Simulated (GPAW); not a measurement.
# Ballistic transport through a carbon nanotube (4, 4); one C replaced by O, cheap and dear, part 2 of 2

Aim: T(E), conductance and thermopower of a carbon nanotube (4, 4); one C replaced by O, and what cheaper settings cost in accuracy.

GPAW 26.7.0; GPAW LCAO, PAW setups; Landauer transmission from Green's functions with principal layers (ASE), zero bias.

So far, transmission at the Fermi level (one spin): step 2 (GPAW, szp, PBE, GPAW) 1.18; step 3 (basis sz(dzp), PBE, GPAW) 1.06; step 4 (LDA) 1.15.

## Step 7: Temperature 1000, functional revPBE

Temperature enters only through the Fermi window. The functional moves levels against the Fermi level.

This step: GPAW LCAO, PAW setups; Landauer transmission from Green's functions with principal layers (ASE), zero bias (GPAW 26.7.0).

The input, run.py:

```python
import json
import numpy as np
from ase import Atoms
from ase.transport.calculators import TransportCalculator
from gpaw import GPAW, FermiDirac
from gpaw.lcao.tools import get_lcao_hamiltonian
from scipy.linalg import eigh

# The junction with lead layers at both ends, along the third cell vector
device = Atoms(
    ['C', 'C', 'C', 'C', 'C', 'C', 'C', 'C', 'C', 'C', 'C', 'C', 'C', 'C', 'C', 'C', 'C', 'C', 'C', 'C', 'C', 'C', 'C', 'C', 'C', 'C', 'C', 'C', 'C', 'C', 'C', 'C', 'C', 'C', 'C', 'C', 'C', 'C', 'C', 'C', 'C', 'C', 'C', 'C', 'C', 'C', 'C', 'C', 'C', 'C', 'C', 'C', 'C', 'C', 'C', 'C', 'C', 'C', 'C', 'C', 'C', 'C', 'C', 'C', 'C', 'C', 'C', 'C', 'C', 'C', 'C', 'C', 'C', 'C', 'C', 'C', 'C', 'C', 'C', 'C', 'C', 'C', 'C', 'C', 'C', 'C', 'C', 'C', 'C', 'C', 'C', 'O', 'C', 'C', 'C', 'C', 'C', 'C', 'C', 'C', 'C', 'C', 'C', 'C', 'C', 'C', 'C', 'C', 'C', 'C', 'C', 'C', 'C', 'C', 'C', 'C', 'C', 'C', 'C', 'C', 'C', 'C', 'C', 'C', 'C', 'C', 'C', 'C', 'C', 'C', 'C', 'C', 'C', 'C', 'C', 'C', 'C', 'C', 'C', 'C', 'C', 'C', 'C', 'C', 'C', 'C', 'C', 'C', 'C', 'C', 'C', 'C', 'C', 'C', 'C', 'C', 'C', 'C', 'C', 'C', 'C', 'C', 'C', 'C', 'C', 'C', 'C', 'C', 'C', 'C', 'C', 'C', 'C', 'C', 'C', 'C', 'C', 'C', 'C', 'C', 'C', 'C', 'C', 'C', 'C', 'C', 'C', 'C', 'C', 'C', 'C', 'C'],
    positions=[
        [4.00000, 6.71200, 0.61488],
        [4.36334, 5.35600, 0.61488],
        [5.35600, 9.06066, 0.61488],
        [6.71200, 9.42400, 0.61488],
        [6.71200, 4.00000, 0.61488],
        [8.06800, 4.36334, 0.61488],
        [9.06066, 8.06800, 0.61488],
        [9.42400, 6.71200, 0.61488],
        [4.09241, 7.41392, 1.84463],
        [4.79433, 8.62967, 1.84463],
        [4.79433, 4.79433, 1.84463],
        [6.01008, 4.09241, 1.84463],
        [7.41392, 9.33159, 1.84463],
        [8.62967, 8.62967, 1.84463],
        [8.62967, 4.79433, 1.84463],
        [9.33159, 6.01008, 1.84463],
        [4.00000, 6.71200, 3.07439],
        [4.36334, 5.35600, 3.07439],
        [5.35600, 9.06066, 3.07439],
        [6.71200, 9.42400, 3.07439],
        [6.71200, 4.00000, 3.07439],
        [8.06800, 4.36334, 3.07439],
        [9.06066, 8.06800, 3.07439],
        [9.42400, 6.71200, 3.07439],
        [4.09241, 7.41392, 4.30415],
        [4.79433, 8.62967, 4.30415],
        [4.79433, 4.79433, 4.30415],
        [6.01008, 4.09241, 4.30415],
        [7.41392, 9.33159, 4.30415],
        [8.62967, 8.62967, 4.30415],
[... 156 atom lines left out ...]
        [4.79433, 4.79433, 28.89927],
        [6.01008, 4.09241, 28.89927],
        [7.41392, 9.33159, 28.89927],
        [8.62967, 8.62967, 28.89927],
        [8.62967, 4.79433, 28.89927],
        [9.33159, 6.01008, 28.89927]],
    cell=[[13.424, 0.0, 0.0], [0.0, 13.424, 0.0], [0.0, 0.0, 29.51415]],
    pbc=True)

# One principal layer of the lead: the first 48 atoms of the device
lead = Atoms(
    ['C', 'C', 'C', 'C', 'C', 'C', 'C', 'C', 'C', 'C', 'C', 'C', 'C', 'C', 'C', 'C', 'C', 'C', 'C', 'C', 'C', 'C', 'C', 'C', 'C', 'C', 'C', 'C', 'C', 'C', 'C', 'C', 'C', 'C', 'C', 'C', 'C', 'C', 'C', 'C', 'C', 'C', 'C', 'C', 'C', 'C', 'C', 'C'],
    positions=[
        [4.00000, 6.71200, 0.61488],
        [4.36334, 5.35600, 0.61488],
        [5.35600, 9.06066, 0.61488],
        [6.71200, 9.42400, 0.61488],
        [6.71200, 4.00000, 0.61488],
        [8.06800, 4.36334, 0.61488],
        [9.06066, 8.06800, 0.61488],
        [9.42400, 6.71200, 0.61488],
        [4.09241, 7.41392, 1.84463],
        [4.79433, 8.62967, 1.84463],
        [4.79433, 4.79433, 1.84463],
        [6.01008, 4.09241, 1.84463],
        [7.41392, 9.33159, 1.84463],
        [8.62967, 8.62967, 1.84463],
        [8.62967, 4.79433, 1.84463],
        [9.33159, 6.01008, 1.84463],
        [4.00000, 6.71200, 3.07439],
        [4.36334, 5.35600, 3.07439],
        [5.35600, 9.06066, 3.07439],
        [6.71200, 9.42400, 3.07439],
        [6.71200, 4.00000, 3.07439],
        [8.06800, 4.36334, 3.07439],
        [9.06066, 8.06800, 3.07439],
        [9.42400, 6.71200, 3.07439],
        [4.09241, 7.41392, 4.30415],
        [4.79433, 8.62967, 4.30415],
        [4.79433, 4.79433, 4.30415],
        [6.01008, 4.09241, 4.30415],
        [7.41392, 9.33159, 4.30415],
        [8.62967, 8.62967, 4.30415],
        [8.62967, 4.79433, 4.30415],
        [9.33159, 6.01008, 4.30415],
        [4.00000, 6.71200, 5.53390],
        [4.36334, 5.35600, 5.53390],
        [5.35600, 9.06066, 5.53390],
        [6.71200, 9.42400, 5.53390],
        [6.71200, 4.00000, 5.53390],
        [8.06800, 4.36334, 5.53390],
        [9.06066, 8.06800, 5.53390],
        [9.42400, 6.71200, 5.53390],
        [4.09241, 7.41392, 6.76366],
        [4.79433, 8.62967, 6.76366],
        [4.79433, 4.79433, 6.76366],
        [6.01008, 4.09241, 6.76366],
        [7.41392, 9.33159, 6.76366],
        [8.62967, 8.62967, 6.76366],
        [8.62967, 4.79433, 6.76366],
        [9.33159, 6.01008, 6.76366]],
    cell=[[13.424, 0.0, 0.0], [0.0, 13.424, 0.0], [0.0, 0.0, 7.37854]],
    pbc=True)

settings = dict(mode='lcao', basis='szp(dzp)', xc='revPBE', h=0.18,
                occupations=FermiDirac(0.1), maxiter=250,
                mixer=dict(beta=0.1, nmaxold=8, weight=100.0),
                convergence=dict(density=0.0001))
energies = np.arange(-2, 2 + 1e-9, 0.05)
eta = 0.0001
n1, n2 = 1, 1
# k and -k transmit alike, so half of the mesh across the current serves
mesh = [(i, j) for i in range(n1) for j in range(n2) if (i, j) <= (-i % n1, -j % n2)]
weights = np.array([1 if (i, j) == (-i % n1, -j % n2) else 2 for i, j in mesh]) / (n1 * n2)

# [... helper functions left out ...]
fermi_lead = ground_state(lead, (1, 1, 15), 'lead.txt')
fermi_device = ground_state(device, (1, 1, 3), 'device.txt')
# [... loop over the mesh left out, but for ...]
        # Shift the lead onto the potential of the device's first layer
        shift = ((H[:, 0, 0] - H0[:, 0, 0]) / S0[0, 0]).real.mean()
# [...]
kT = 8.617333e-5 * 1000
bias = [0.1, 0.2, 0.5, 1.0, 1.5, 2.0]
# [... integrals and printing left out ...]
```

Launch:

```console
> OMP_NUM_THREADS=1 OPENBLAS_NUM_THREADS=1 python run.py
```

What it wrote:

```text
basis functions: device 1728, principal layer 432
Fermi level: lead -2.4838 eV, device -2.4069 eV; lead shifted by -0.0044 eV
largest coupling past the next layer 4.91e-15 eV, largest misfit of the first layer 0.048 eV
  E-E_F (eV)   T (one spin)  [channel counts left out]
    -2.000    3.2266e+00
    -1.950    2.9332e+00
    -1.900    2.5930e+00
    -1.850    2.6740e+00
    -1.800    1.6130e+00
    -1.750    9.9839e-01
    -1.700    9.9727e-01
    -1.650    1.6728e+00
    -1.600    1.7658e+00
    -1.550    1.7956e+00
    -1.500    1.8124e+00
    -1.450    1.8225e+00
    -1.400    1.8270e+00
    -1.350    1.8268e+00
    -1.300    1.8225e+00
    -1.250    1.8151e+00
[...]
1.650    5.9612e+00
     1.700    5.9696e+00
     1.750    5.9727e+00
     1.800    5.9716e+00
     1.850    5.9658e+00
     1.900    5.9595e+00
     1.950    5.9482e+00
     2.000    5.9335e+00
conductance at 1000 K: 1.2209 G0 a cell; thermopower -21.02 uV/K
current from the zero-bias T(E) at 0.1 V: 9.4702 uA
current from the zero-bias T(E) at 0.2 V: 19.007 uA
current from the zero-bias T(E) at 0.5 V: 48.632 uA
current from the zero-bias T(E) at 1.0 V: 103.79 uA
current from the zero-bias T(E) at 1.5 V: 164.35 uA
current from the zero-bias T(E) at 2.0 V: 229.24 uA
```

The job ended after 25 min (1 thread of Intel Xeon 6975P-C (Granite Rapids), shared host; peak memory 4.2 GiB).

This step gave:

```
conductance                                    : 1.221 G₀
thermopower                                    : -21.02 μV/K
largest coupling past the next principal layer : 4.91e-15 eV
largest misfit of the first principal layer    : 0.04815 eV
shift that aligns the lead                     : -0.004400 eV
transmission at the Fermi level (one spin)     : 1.181
```

One spin. The transmission, zone mean by energy, zero at the Fermi level:

energy (eV), transmission, zone mean and a bar from the least value:
```
    -2.00       3.23 ##############
    -1.90       2.59 ###########
    -1.80       1.61 #####
    -1.70       1.00 #
    -1.55       1.80 ######
    -1.45       1.82 ######
    -1.40       1.83 ######
    -1.35       1.83 ######
    -1.25       1.82 ######
    -1.15       1.79 ######
    -1.05       1.76 ######
    -0.90       1.69 #####
    -0.80       1.62 #####
    -0.70       1.53 #####
    -0.60       1.42 ####
    -0.50       1.29 ###
    -0.40       1.16 ##
    -0.25       1.01 ##
    -0.15       1.01 #
    -0.05       1.10 ##
     0.00       1.18 ##
     0.05       1.26 ###
     0.15       1.43 ####
     0.25       1.58 #####
     0.40       1.75 ######
     0.50       1.82 ######
     0.60       1.87 ######
     0.70       1.83 ######
     0.80       0.75 
     0.90       1.10 ##
     1.05       1.89 #######
     1.15       2.94 #############
     1.25       5.14 #########################
     1.35       5.66 ############################
     1.45       5.87 #############################
     1.55       5.93 ##############################
     1.70       5.97 ##############################
     1.80       5.97 ##############################
     1.90       5.96 ##############################
     2.00       5.93 ##############################
```

Not self-consistent under bias; the bias window is split evenly. Current through one cell, from the zero-bias transmission against bias:

```
bias (V)  current through one cell, from the zero-bias transmission (μA)
   0.100                                                            9.47
   0.200                                                            19.0
   0.500                                                            48.6
   1.000                                                             104
   1.500                                                             164
   2.000                                                             229
```

The transmission of the three most open eigenchannels by energy, zero at the Fermi level:

| energy (eV) | channel 1 | channel 2 | channel 3 |
| --- | --- | --- | --- |
| -2.000 | 0.999 | 0.817 | 0.693 |
| -1.800 | 0.999 | 0.298 | 0.178 |
| -1.600 | 0.996 | 0.769 | 3.4e-11 |
| -1.400 | 0.996 | 0.831 | 0 |
| -1.200 | 0.996 | 0.809 | 0 |
| -1.000 | 0.996 | 0.744 | 0 |
| -0.800 | 0.997 | 0.625 | 0 |
| -0.600 | 0.997 | 0.426 | 0 |
| -0.400 | 0.997 | 0.163 | 0 |
| -0.200 | 0.997 | 1.1e-4 | 1.7e-10 |
| 0.000 | 0.995 | 0.186 | 0 |
| 0.200 | 0.996 | 0.511 | 0 |
| 0.400 | 0.993 | 0.752 | 0 |
| 0.600 | 0.973 | 0.894 | 2.0e-11 |
| 0.800 | 0.747 | 7.8e-4 | 1.8e-4 |
| 1.000 | 0.981 | 0.612 | 0.244 |
| 1.200 | 0.998 | 0.965 | 0.935 |
| 1.400 | 0.999 | 0.992 | 0.986 |
| 1.600 | 0.999 | 0.997 | 0.985 |
| 1.800 | 0.999 | 0.999 | 0.991 |
| 2.000 | 0.999 | 0.999 | 0.995 |

With these changes, and at 1000 K in place of 77 K, the conductance is 1.22 G₀ against 1.17 in the szp run; T at the Fermi level, which temperature doesn't enter, is 1.18 against 1.18.

## Step 8: Summary of results

| Item | Value |
| --- | --- |
| conductance | 1.17 G₀ |
| transmission at the Fermi level, mean of the spins | 1.18 |
| thermopower | -2.52 μV/K |

In the szp basis the junction conducts 1.17 G₀ at 77 K, with T = 1.18 a spin at the Fermi level; the sz basis reaches that conductance within 10 %. At the Fermi level two eigenchannels carry the current (1.00 and 0.18). Measured against the first run (szp), the nearest curve is that of szp-LDA (r.m.s. 0.080) and the farthest that of sz (1.1). Over the compared runs wall time goes from 293 s (sz) to 1468 s (szp), on a shared host. The geometry was built from estimated bond lengths and not relaxed, so the numbers describe this model structure. The currents use the zero-bias T(E) throughout, which holds only while the bias is small against the distance to the nearest feature. The energy step is wider than the thermal energy, so the conductance and thermopower rest on interpolation of T(E).

[Logs are printed without paths, hosts, clocks, repeated set-up lines and the standing remarks that a program may print on its own settings, such as how far it seeks lower states.]

[Hosts, paths, dates, database ids (printed as entryN), source tags and the programs' standing remarks are cut or masked in the printed files.]
